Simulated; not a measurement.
# (AgCl)1(AgBr)3 [001] superlattice, started as rocksalt type: phonon inputs changed

Which inputs matter for the phonons of (AgCl)1(AgBr)3 [001] superlattice, started as rocksalt type, and which break the run?

Calculated with an electronic-structure code; DFT PBEsol, scalar-relativistic, plane waves, PAW.

The structure was built from a prototype and need not be the compound's stable phase.

## 1. The structure

The structure is tetragonal, space group P4/mmm (No. 123). The conventional cell has a = 3.984 Å, b = 3.984 Å, c = 11.204 Å, α = 90.00°, β = 90.00°, γ = 90.00°. Nearest to Ag lie 2 Br at 2.75 Å and 4 Cl at 2.82 Å. Nearest to Ag lie 1 Cl at 2.72 Å and 5 Br at 2.82 to 2.88 Å. Nearest to Ag lie 6 Br at 2.82 to 2.85 Å. Nearest to Br lie 6 Ag at 2.75 to 2.85 Å. Nearest to Br lie 6 Ag at 2.82 to 2.88 Å. Nearest to Cl lie 6 Ag at 2.72 to 2.82 Å. Farther neighbours and most contacts between anions are not listed.

## 2. Linear response at the zone centre

The cell comes from relaxations at this level that are not shown. The zone centre is the only wavevector solved here; it holds the modes that light can see, as far as symmetry allows. The response to a homogeneous field gives the Born charges and the dielectric tensor, and its change with displacement the Raman tensors.

Input file input.yaml:

```yaml
crystal:
  lattice:
    - [2.8169074734, 2.8169074734, 0.0]
    - [-2.8169074734, 2.8169074734, 0.0]
    - [0.0, 0.0, 11.2039535623]
  atoms:
    - { symbol: Ag, position: [0.0, 0.0, 0.0] }
    - { symbol: Ag, position: [0.5, 0.5, 0.2431112271] }
    - { symbol: Ag, position: [0.0, 0.0, 0.5] }
    - { symbol: Ag, position: [0.5, 0.5, 0.7568887729] }
    - { symbol: Br, position: [1.0, 0.0, 0.2454759791] }
    - { symbol: Br, position: [0.5, 0.5, 0.5] }
    - { symbol: Br, position: [1.0, 0.0, 0.7545240209] }
    - { symbol: Cl, position: [0.5, 0.5, 0.0] }
kpoints:
  mp_grid: { grid: [8, 8, 4] }
hamiltonian:
  xc: pbesol
scf:
  occupations: { method: fixed }
output:
  eigenvalues: true
phonons:
  method: dfpt
  dielectric: true
  rigid_motions: translations
  raman: true
```

The run is started by

```bash
$ dft run input.yaml --threads 8 --pin off --max-ram 14336MiB --backend cpu --events-out ev --progress --plain --runs-dir out
```

Numbers of over 12 decimals in the logs are rounded to 6 here.

The log of the run:

```text
Engine: dft, x86_64-unknown-linux-gnu
Pseudopotentials: kind: paw
Pseudopotential: Ag, paw, valence charge 19, recommended cutoff 420 eV (normal), Ag.paw
Pseudopotential: Br, paw, valence charge 7, recommended cutoff 420 eV (normal), Br.paw
Pseudopotential: Cl, paw, valence charge 7, recommended cutoff 420 eV (normal), Cl.paw
Functional definition: PBEsol
  exchange = pbesol_x
  correlation = pbesol_c
Crystal: 8 atoms, lattice volume = 177.806 Å³
Basis set: ecut = 420 eV, 3485 PW (Γ), exchange–correlation on 54×54×150 points (8 copies of the dense FFT grid, shifted against one another)
Bands: 63, of which v1, the nominal top of the filled ones, is band 52 counted from 1 (51 counted from 0)
Symmetry: 16 space group operations
k-points: 78 of 256 (irreducible under 2 space group operations, time reversal used)
Non-local potential: Ag, projectors of the file, l = 0: 3, l = 1: 2, l = 2: 2, l = 3: 1
Non-local potential: Br, projectors of the file, l = 0: 2, l = 1: 2, l = 2: 2
Non-local potential: Cl, projectors of the file, l = 0: 2, l = 1: 2, l = 2: 2
PAW form: soft (Blöchl's): semilocal exchange-correlation on the pseudo side does not see the compensation charge
PAW frozen core: Ag, regenerated for the run's functional, and the local potential with it (the file was generated under x = pbe(κ = 0.804, μ = 0.219515), c = pbe(β = 0.066725))
PAW frozen core: Br, regenerated for the run's functional, and the local potential with it (the file was generated under x = pbe(κ = 0.804, μ = 0.219515), c = pbe(β = 0.066725))
PAW frozen core: Cl, regenerated for the run's functional, and the local potential with it (the file was generated under x = pbe(κ = 0.804, μ = 0.219515), c = pbe(β = 0.066725))
PAW one-centre angular grid: Ag, 590 points (default); XC on 64 Gauss nodes
PAW one-centre angular grid: Br, 110 points (default); XC on 64 Gauss nodes
PAW one-centre angular grid: Cl, 110 points (default); XC on 64 Gauss nodes
Initial density: superposition of atomic densities (neutral atoms: chi_scale 0, normalization atom), corrected by the library's trained network
Initial wavefunctions: pseudopotential atomic-orbital guess
Functional: x = pbesol(κ = 0.804, μ = 0.123457), c = pbesol(β = 0.046)
SCF iter   1: F=—  HF=-39361.558079 eV  |F-HF|=—  |Δ(HF+E_count)|=         —  Δρ=6.54e-3  dr2=7.85e-2  ethr=1.77e-3  ⟨swp⟩=5.2  Hψ=15263  notcnv=0  defer=650
preconditioner: auto → Resta (q_TF=auto, 2.495 Å⁻¹)  ε∞=6.8  [insulator: Δε(μ)=0.391 eV  Ē_g=9.815 eV  n_scr=48 (ndim 8)  ℏωp=23.6 eV  f_vac=0.019  ε∞_Penn≈6.8]
SCF iter   2: F=—  HF=-39361.538535 eV  |F-HF|=—  |Δ(HF+E_count)|=   1.95e-2  Δρ=2.19e-3  dr2=1.03e-2  ethr=7.55e-5  ⟨swp⟩=2.0  Hψ=8497  notcnv=0  defer=700
SCF iter   3: F=—  HF=-39361.536067 eV  |F-HF|=—  |Δ(HF+E_count)|=   2.47e-3  Δρ=8.59e-4  dr2=1.48e-3  ethr=9.91e-6  ⟨swp⟩=2.0  Hψ=7229  notcnv=0  defer=702
SCF iter   4: F=—  HF=-39361.535947 eV  |F-HF|=—  |Δ(HF+E_count)|=   1.20e-4  Δρ=2.26e-4  dr2=8.11e-5  ethr=1.42e-6  ⟨swp⟩=2.1  Hψ=6975  notcnv=0  defer=658
SCF iter   5: F=—  HF=-39361.536005 eV  |F-HF|=—  |Δ(HF+E_count)|=   5.86e-5  Δρ=5.46e-5  dr2=5.90e-6  ethr=7.79e-8  ⟨swp⟩=2.5  Hψ=7270  notcnv=0  defer=538
SCF iter   6: F=—  HF=-39361.536040 eV  |F-HF|=—  |Δ(HF+E_count)|=   3.48e-5  Δρ=1.40e-5  dr2=3.39e-7  ethr=5.68e-9  ⟨swp⟩=2.0  Hψ=7025  notcnv=0  defer=492
SCF iter   7: F=—  HF=-39361.536041 eV  |F-HF|=—  |Δ(HF+E_count)|=   3.58e-7  Δρ=5.56e-6  dr2=4.15e-8  ethr=3.26e-10  ⟨swp⟩=2.0  Hψ=7124  notcnv=0  defer=492
SCF iter   8: F=—  HF=-39361.536041 eV  |F-HF|=—  |Δ(HF+E_count)|=   4.42e-9  Δρ=2.11e-6  dr2=6.24e-9  ethr=3.99e-11  ⟨swp⟩=2.0  Hψ=8250  notcnv=0  defer=492
SCF iter   9: F=—  HF=-39361.536041 eV  |F-HF|=—  |Δ(HF+E_count)|=  4.66e-10  Δρ=4.30e-7  dr2=3.10e-10  ethr=6.00e-12  ⟨swp⟩=2.0  Hψ=8228  notcnv=0  defer=492
SCF iter  10: F=-39361.536041 eV  HF=-39361.536041 eV  |F-HF|=1.46e-11  |Δ(HF+E_count)|=  5.82e-11  Δρ=7.65e-8  dr2=2.15e-11  ethr=1.00e-12  ⟨swp⟩=15.0  Hψ=34998  notcnv=0
SCF 1 converged in 10 iterations: F = -39361.536041 eV  dr2 = 2.15e-11
  greatest PAW one-centre occupation: 1.001 electrons in one spin orbital (limit 2), on the Ag atom at site 2 (counted from 0), in its partial waves of l = 0
DFPT response loops at Γ: preconditioner auto → Resta (q_TF=auto, 2.495 Å⁻¹)  ε∞=11.4 (no band partly filled); β = 1.00, the filter's whole step (`scf.mixing.beta` (0.50) is not read by the response loops at its default; to damp them type it under 1.00, their step now; it binds the ground state too); Broyden in place of MSR1
── the response to a field inside a basis, on 14×14×6 k-points: an SCF that follows is theirs, and a resumed run solves both again ──
Bands: 53, of which v1, the nominal top of the filled ones, is band 52 counted from 1 (51 counted from 0)
k-points: 84 of 1176
Initial density: handed on by an earlier stage of this run
Initial wavefunctions: pseudopotential atomic-orbital guess (no wavefunctions were taken with the density)
Eigensolver: Dense (84 Hₖ)
SCF iter   1: F=—  HF=-39361.199803 eV  |F-HF|=—  |Δ(HF+E_count)|=         —  Δρ=8.24e-4  dr2=4.75e-4  ethr=1.00e-1
preconditioner: auto → Resta (q_TF=auto, 2.495 Å⁻¹)  ε∞=12.0  [insulator: Δε(μ)=0.678 eV  Ē_g=7.137 eV  n_scr=48 (ndim 8)  ℏωp=23.6 eV  f_vac=0.015  ε∞_Penn≈12.0]
SCF iter   2: F=—  HF=-39361.199803 eV  |F-HF|=—  |Δ(HF+E_count)|=   4.82e-7  Δρ=3.42e-4  dr2=7.29e-5  ethr=4.57e-7
SCF iter   3: F=—  HF=-39361.199842 eV  |F-HF|=—  |Δ(HF+E_count)|=   3.84e-5  Δρ=1.44e-4  dr2=2.03e-5  ethr=7.01e-8
SCF iter   4: F=—  HF=-39361.199849 eV  |F-HF|=—  |Δ(HF+E_count)|=   7.16e-6  Δρ=2.00e-5  dr2=7.09e-7  ethr=1.95e-8
SCF iter   5: F=—  HF=-39361.199849 eV  |F-HF|=—  |Δ(HF+E_count)|=   5.10e-7  Δρ=6.16e-6  dr2=6.56e-8  ethr=6.82e-10
SCF iter   6: F=—  HF=-39361.199849 eV  |F-HF|=—  |Δ(HF+E_count)|=   7.12e-8  Δρ=1.60e-6  dr2=3.76e-9  ethr=6.31e-11
SCF iter   7: F=—  HF=-39361.199849 eV  |F-HF|=—  |Δ(HF+E_count)|=   3.52e-9  Δρ=7.98e-7  dr2=8.61e-10  ethr=3.61e-12
SCF iter   8: F=-39361.199849 eV  HF=-39361.199849 eV  |F-HF|=2.91e-11  |Δ(HF+E_count)|=  8.73e-11  Δρ=1.42e-7  dr2=2.82e-11  ethr=1.00e-12
SCF 1 converged in 8 iterations: F = -39361.199849 eV  dr2 = 2.82e-11
DFPT response loops at Γ: preconditioner auto → Resta (q_TF=auto, 2.495 Å⁻¹)  ε∞=9.4 (no band partly filled); β = 1.00, the filter's whole step (`scf.mixing.beta` (0.50) is not read by the response loops at its default; to damp them type it under 1.00, their step now; it binds the ground state too); Broyden in place of MSR1
DFPT response loops at Γ: mixed as the last ones told, above
[...]
6.282745     0.000000     0.000000
        0.000000     6.282745     0.000000
        0.000000     0.000000     6.292893
  ε⁰ (static dielectric tensor: ions relaxed, cell fixed):
       15.416395    -0.000000     0.000000
       -0.000000    15.416395    -0.000000
        0.000000    -0.000000    13.091183
  ε⁰ − ε∞ (ionic part):
        9.133650    -0.000000     0.000000
       -0.000000     9.133650    -0.000000
        0.000000    -0.000000     6.798290
  softest optical mode at Γ: 22.00 cm⁻¹; the repairs (sum rule, projections) moved no ω² at Γ by more than (1.48 cm⁻¹)²
  Born effective charges Z* (e; rows j = field, columns β = displacement):
    site 0:
         1.44031    0.00000    0.00000
         0.00000    1.44031    0.00000
         0.00000   -0.00000    1.51097
    site 1:
         1.48890    0.00000    0.00000
         0.00000    1.48890    0.00000
         0.00000   -0.00000    1.47720
    site 2:
         1.51094    0.00000    0.00000
         0.00000    1.51094    0.00000
         0.00000   -0.00000    1.43944
    site 3:
         1.48890    0.00000   -0.00000
         0.00000    1.48890   -0.00000
        -0.00000    0.00000    1.47720
    site 4:
        -1.43890   -0.00000    0.00000
        -0.00000   -1.43890    0.00000
         0.00000   -0.00000   -1.37506
    site 5:
        -1.51404   -0.00000    0.00000
        -0.00000   -1.51404    0.00000
         0.00000   -0.00000   -1.43995
    site 6:
        -1.43890    0.00000    0.00000
        -0.00000   -1.43890    0.00000
        -0.00000   -0.00000   -1.37506
    site 7:
        -1.53720    0.00000    0.00000
         0.00000   -1.53720    0.00000
         0.00000   -0.00000   -1.71475
  Z* charge neutrality: 3.723e-2 e pre-enforcement
  solved inside a basis spanned on kpoints, on 14×14×6 k-points: ε∞ is read to err by 3.2e-2, Z* by 2.7e-2 e (field_mesh: kpoints solves on kpoints); Z* is corrected for what the basis lacks
  Raman tensors (in the event stream and the table raman_tensors.tsv): an entry may err by 1.5e-1 Å², one of the second-order susceptibility by 7.9e-19 pm/V (basis, points and sum rule); their sum over the sites missed zero by 1.110e-16 Å² ahead of its enforcement
  optical modes at Γ without the LO–TO term, one row a degenerate level:
      ω (cm⁻¹)  modes    IR ((D/Å)²/amu)  static Raman (Å⁴/amu)  depolarisation
         22.00      2             0.0478                 0.0000               —
         22.17      2             0.0000                 0.0811           0.750
         28.77      2             0.0448                 0.0000               —
         45.94      1             0.0292                 0.0000               —
         76.92      1             0.0000                 0.0717           0.234
         81.11      1             1.6186                 0.0000               —
         86.52      2             9.8116                 0.0000               —
         92.77      1             1.7629                 0.0000               —
        104.43      2             0.6467                 0.0000               —
        106.95      2             0.0000                 0.2965           0.750
        114.53      1             0.0000                 0.8089           0.184
        117.99      2             0.0000                 0.0000               —
        129.74      1             1.2250                 0.0000               —
        168.80      1             0.8333                 0.0000               —
  optical modes at Γ + LO–TO along q̂ = [1.0000, 0.0000, 0.0000]:
      ω (cm⁻¹)  modes    IR ((D/Å)²/amu)  static Raman (Å⁴/amu)  depolarisation
         22.00      1             0.0239                 0.0000               —
         22.17      2             0.0000                 0.0811           0.750
         22.41      1             0.0037                 0.0000               —
         28.77      1             0.0224                 0.0000               —
         29.09      1             0.0041                 0.0000               —
         45.94      1             0.0292                 0.0000               —
         76.92      1             0.0000                 0.0717           0.234
         81.11      1             1.6186                 0.0000               —
         86.52      1             4.9058                 0.0000               —
         92.77      1             1.7629                 0.0000               —
        102.96      1             0.0693                 0.0000               —
        104.43      1             0.3234                 0.0000               —
        106.95      2             0.0000                 0.2965           0.750
        114.53      1             0.0000                 0.8089           0.184
        117.99      1             0.0001                 0.0000               —
        117.99      1             0.0000                 0.0000               —
        129.74      1             1.2250                 0.0000               —
        133.52      1             5.1984                 0.0000               —
        168.80      1             0.8333                 0.0000               —
  optical modes at Γ + LO–TO along q̂ = [0.0000, 1.0000, 0.0000]:
      ω (cm⁻¹)  modes    IR ((D/Å)²/amu)  static Raman (Å⁴/amu)  depolarisation
         22.00      1             0.0239                 0.0000               —
         22.17      2             0.0000                 0.0811           0.750
         22.41      1             0.0037                 0.0000               —
         28.77      1             0.0224                 0.0000               —
         29.09      1             0.0041                 0.0000               —
         45.94      1             0.0292                 0.0000               —
         76.92      1             0.0000                 0.0717           0.234
         81.11      1             1.6186                 0.0000               —
         86.52      1             4.9058                 0.0000               —
         92.77      1             1.7629                 0.0000               —
        102.96      1             0.0693                 0.0000               —
        104.43      1             0.3234                 0.0000               —
        106.95      2             0.0000                 0.2965           0.750
        114.53      1             0.0000                 0.8089           0.184
        117.99      1             0.0001                 0.0000               —
        117.99      1             0.0000                 0.0000               —
        129.74      1             1.2250                 0.0000               —
        133.52      1             5.1984                 0.0000               —
        168.80      1             0.8333                 0.0000               —
  optical modes at Γ + LO–TO along q̂ = [0.0000, 0.0000, 1.0000]:
      ω (cm⁻¹)  modes    IR ((D/Å)²/amu)  static Raman (Å⁴/amu)  depolarisation
         22.00      2             0.0478                 0.0000               —
         22.17      2             0.0000                 0.0811           0.750
         28.77      2             0.0448                 0.0000               —
         46.19      1             0.0049                 0.0000               —
         76.92      1             0.0000                 0.0717           0.234
         85.74      1             0.0716                 0.0000               —
         86.52      2             9.8116                 0.0000               —
        104.43      2             0.6467                 0.0000               —
        106.95      2             0.0000                 0.2965           0.750
        109.41      1             1.0326                 0.0000               —
        114.53      1             0.0000                 0.8089           0.184
        117.99      2             0.0000                 0.0000               —
        142.41      1             2.0079                 0.0000               —
        176.94      1             2.3520                 0.0000               —
[key lines of the parts left out:]
SCF converged after 10 iterations
Free energy (F): -39361.536041 eV
Fermi energy:    8.797906 eV
```

Run time: 12 min. Hardware: 8 threads of Intel Xeon Platinum 8375C at 2.90GHz (Ice Lake), shared host; peak memory 4.3 GiB; 77 min of CPU time.

This step gave:

```
gap on the k-mesh                                       : 0.4602 eV
volume per atom                                         : 22.23 Å³
sum-rule residual before enforcement                    : 5.90e-5 eV/Å²
miss of the charge sum rule                             : 0.03723 e
estimated error of the dielectric tensor                : 0.03235
estimated error of the Born charges                     : 0.02743 e
point group                                             : 4/mmm
highest optical mode at the zone centre (no LO-TO term) : 168.8 cm⁻¹
lowest optical zone-centre mode                         : 22 cm⁻¹
mean high-frequency dielectric constant                 : 6.286
largest Born charge (third of the trace)                : -1.596 e
mean static dielectric constant                         : 14.64
top of the zone-centre spectrum with the field          : 176.9 cm⁻¹
```

Without the LO-TO term. Patterns of degenerate modes are one choice out of their space. Modes at Γ, with each element's share of the kinetic energy:

```
mode  frequency (cm⁻¹)  symmetry  Ag %  Br %  Cl %
   1               0.0  acoustic    61    34     5
   2               0.0  acoustic    61    34     5
   3               0.0  acoustic    61    34     5
   4              22.0        Eu    82    12     6
   5              22.0        Eu    82    12     6
   6              22.2        Eg    65    35     0
   7              22.2        Eg    65    35     0
   8              28.8        Eu    73    26     1
   9              28.8        Eu    73    26     1
  10              45.9       A2u    84    15     2
  11              76.9       A1g    98     2     0
  12              81.1       A2u    78    19     2
  13              86.5        Eu    30    21    48
  14              86.5        Eu    30    21    48
  15              92.8       A2u    41    59     0
  16             104.4        Eu    29    51    20
  17             104.4        Eu    29    51    20
  18             107.0        Eg    35    65     0
  19             107.0        Eg    35    65     0
  20             114.5       A1g     2    98     0
  21             118.0        Eu    25    55    20
  22             118.0        Eu    25    55    20
  23             129.7       A2u    28    60    12
  24             168.8       A2u     7    14    79
```

Displacements in mode 5 (22.0 cm⁻¹), the largest set to 1:
```
Ag1 -0.15  1.00  0.00
Ag2  0.01 -0.05  0.00
Ag3  0.09 -0.62  0.00
Ag4  0.01 -0.05  0.00
Br5  0.01 -0.06  0.00
Br6  0.08 -0.52  0.00
Br7  0.01 -0.06  0.00
Cl8 -0.09  0.57  0.00
```

Displacements in mode 16 (104.4 cm⁻¹), the largest set to 1:
```
Ag1  0.00  0.18  0.00
Ag2  0.00 -0.11  0.00
Ag3  0.01 -0.63  0.00
Ag4  0.00 -0.11  0.00
Br5  0.00  0.17  0.00
Br6 -0.01  1.00  0.00
Br7  0.00  0.17  0.00
Cl8  0.01 -0.97  0.00
```

Before it was imposed, the acoustic sum rule was missed by 5.9e-5 eV/Å² and the charge sum rule by 0.037 e. The charge miss is large and points to the mesh or the basis. The lowest optical mode is real, 22.0 cm⁻¹.

The log warns of the k mesh: “the force constants stand on the 8×8×4 k-mesh, whose period is 13.88 times the interband length at k = (0.0000, 0.0000, 0.0000), direct gap 2.225 eV, under 14: take them and everything formed from them as unconverged”.

[end of part 1 of 2]

[Logs are printed without paths, hosts, clocks, repeated set-up lines and the standing remarks that a program may print on its own settings, such as how far it seeks lower states.]

[Hosts, paths, dates, database ids (printed as entryN), source tags and the programs' standing remarks are cut or masked in the printed files.]
